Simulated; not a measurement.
Entries from a set of simulations; values are calculated unless marked as measured.

### Simulated STM of Au(110)-(2x1)-Bi, hollow site

The cell holds 11 atoms: 10 Au and 1 Bi. Its edges and angles: a = 4.080 Å, b = 5.770 Å, c = 24.235 Å, α = 90.0°, β = 90.0°, γ = 90.0°. Vacuum lies along c.

```xyz
11
Lattice="4.0800 0.0000 0.0000 0.0000 5.7700 0.0000 0.0000 0.0000 24.2349" Properties=species:S:1:pos:R:3
Au    0.0000    0.0000    8.5000
Au    0.0000    2.8850    8.5000
Au    2.0400    1.4425    9.9425
Au    2.0400    4.3275    9.9425
Au    0.0000   -0.0238   11.5029
Au    0.0000    2.9088   11.5029
Au    2.0400    1.4425   12.9143
Au    2.0400    4.3275   13.1081
Au    0.0000   -0.0486   14.5755
Au    0.0000    2.9336   14.5755
Bi    2.0400    1.4425   15.9703
```

- method: plane-wave DFT, PBE, built-in PAW; Tersoff-Hamann images (and 4 further levels or steps)
- program: unnamed code
- settings of one run: cutoff 420 eV, 14×10×1 k-mesh, Fermi-Dirac occupations, smearing width 0.05 eV, surface Au(110)-(2x1)-Bi, hollow site, biases (-0.1, -0.5, -1, 0.1, 0.5, 1) V, heights (3, 5) Å, PAW set soft 2
- cost: 6 runs, 22 min in all on 4 threads of Arm Neoverse V1, shared host (the runs of this entry)
- notes: The program’s warnings: xc potential rough in thin density. Windows of 0.1 eV or less hold few states of the mesh, so their images are sensitive to sampling. The in-plane cell was held at the value typed in, not relaxed. Spin-orbit coupling is left out, which matters for the bands of elements this heavy.
- work function: 3.85 eV
- filled states, sample bias -0.1 V, setpoint the mean density at 3 Å: corrugation 1.2 Å, highest over Bi
- filled states, sample bias -0.1 V, setpoint the mean density at 5 Å: corrugation 0.80 Å, highest over Bi
- filled states, sample bias -0.5 V, setpoint the mean density at 3 Å: corrugation 1.2 Å, highest over Bi
- filled states, sample bias -0.5 V, setpoint the mean density at 5 Å: corrugation 0.52 Å, highest over Bi
- filled states, sample bias -1 V, setpoint the mean density at 3 Å: corrugation 1.2 Å, highest over Bi
- filled states, sample bias -1 V, setpoint the mean density at 5 Å: corrugation 0.53 Å, highest over Bi
- empty states, sample bias +0.1 V, setpoint the mean density at 3 Å: corrugation 1.4 Å, highest over Bi
- empty states, sample bias +0.1 V, setpoint the mean density at 5 Å: corrugation 0.65 Å, highest over Bi
- empty states, sample bias +0.5 V, setpoint the mean density at 3 Å: corrugation 1.5 Å, highest over Bi
- empty states, sample bias +0.5 V, setpoint the mean density at 5 Å: corrugation 0.60 Å, highest over Bi
- empty states, sample bias +1 V, setpoint the mean density at 3 Å: corrugation 1.5 Å, highest over Bi
- empty states, sample bias +1 V, setpoint the mean density at 5 Å: corrugation 0.63 Å, highest over Bi

The bright spots lie over Bi in the filled states and over Bi in the empty states, with corrugations from 0.52 to 1.5 Å. Between 3 and 5 Å the density falls as exp(−2κz) with κ from 0.99 to 1.14 Å⁻¹, so the current drops by a factor of 7.3 to 9.7 per ångström.

[Logs are printed without paths, hosts, clocks, repeated set-up lines and the standing remarks that a program may print on its own settings, such as how far it seeks lower states.]

[Hosts, paths, dates, database ids (printed as entryN), source tags and the programs' standing remarks are cut or masked in the printed files.]
